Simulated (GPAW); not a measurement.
# honeycomb GeS monolayer: dipole along the normal against field, fitted and tested on a withheld row

System: honeycomb GeS monolayer, 1 S and 1 Ge in the cell. Cell as run: a = 3.490, b = 3.490, c = 17.360 Å, angles 90.0, 90.0, 120.0°, 2 atoms. From the study “honeycomb GeS monolayer in an electric field”.

Method: GPAW, PAW setups; layer in a repeated cell with vacuum, relaxation of atoms and in-plane cell; induced dipole against applied field (GPAW 26.7.0). Settings shared by all rows: cutoff 400 eV. The levels nearest the Fermi level on the mesh lie 2.53 eV apart, so the slab is gapped there: the smearing puts the Fermi level inside the gap, and from either face the ionisation energy is the work function plus 1.3 eV. Both are Kohn-Sham levels on the mesh, and semilocal gaps are too small, so the affinity tends to come out too large and the ionisation energy too small. The relaxation of atoms and cell ran in a fully periodic cell without the dipole layer, so the atoms of this polar layer felt a small spurious field. The layer's cell and atoms come from the relaxation; spin-orbit coupling and temperature are left out.

The table, with one value held back:

| field (V/Å) | dipole along the normal (e·Å) |
| --- | --- |
| -0.2 | -0.0012 |
| -0.1 | 0.0209 |
| -0.05 | 0.0319 |
| 0 | 0.0435 |
| 0.05 | 0.0540 |
| 0.1 | 0.0649 |
| 0.2 | 0.0869 |
| 0.3 | ? |

Q: Fit the rows given and predict the dipole along the normal at field = 0.3 V/Å.

**Law.** In a weak field the induced dipole is proportional to the field, so the points should lie on a straight line whose intercept is the permanent dipole. In symbols, p = c0 + c1 F, with dipole along the normal in e·Å.

**Fit.** Least squares on 7 rows: the means are -3.9651e-18 for F and 0.0429857 for the value; the sums about the means are Sxx = 0.105 and Sxy = 0.023125. So c1 = Sxy/Sxx = 0.220238 and c0 = 0.0429857 − c1 × (-3.9651e-18) = 0.042986.

| field (V/Å) | computed | fit | computed − fit |
| --- | --- | --- | --- |
| -0.2 | -0.0012 | -0.00106 | -0.00014 |
| -0.1 | 0.0209 | 0.02096 | -0.00006 |
| -0.05 | 0.0319 | 0.03197 | -0.00007 |
| 0 | 0.0435 | 0.04299 | 0.00051 |
| 0.05 | 0.0540 | 0.05400 | 0.00000 |
| 0.1 | 0.0649 | 0.06501 | -0.00011 |
| 0.2 | 0.0869 | 0.08703 | -0.00013 |

The slope, 0.22 e Å²/V, is the response of the cell; times 14.40 eV Å it is a polarisability volume α of 3.17 Å³. Over the cell's area of 10.55 Å², 4πα/A = 3.78 Å, which in a slab model is d (1 − 1/ε).

**Prediction.** At field = 0.3 V/Å the law predicts 0.10906 e·Å. The computed value is 0.1088 e·Å, 0.00026 below the prediction (0.2 % of it). The row lies beyond the fitted rows, so this is an extrapolation. The miss is about equal to the rms residual of the fit, 0.00021.

Measured cost of this study's runs, whether or not they are used above (GPAW, whole script, PBE, GeS, 2 atoms, k-mesh 9×9, cutoff 400 eV): 8 runs, 7.2 to 19 s each, on 1 thread of AMD EPYC 7R13 (Zen 3), shared host.

[Hosts, paths, dates, database ids (printed as entryN), source tags and the programs' standing remarks are cut or masked in the printed files.]
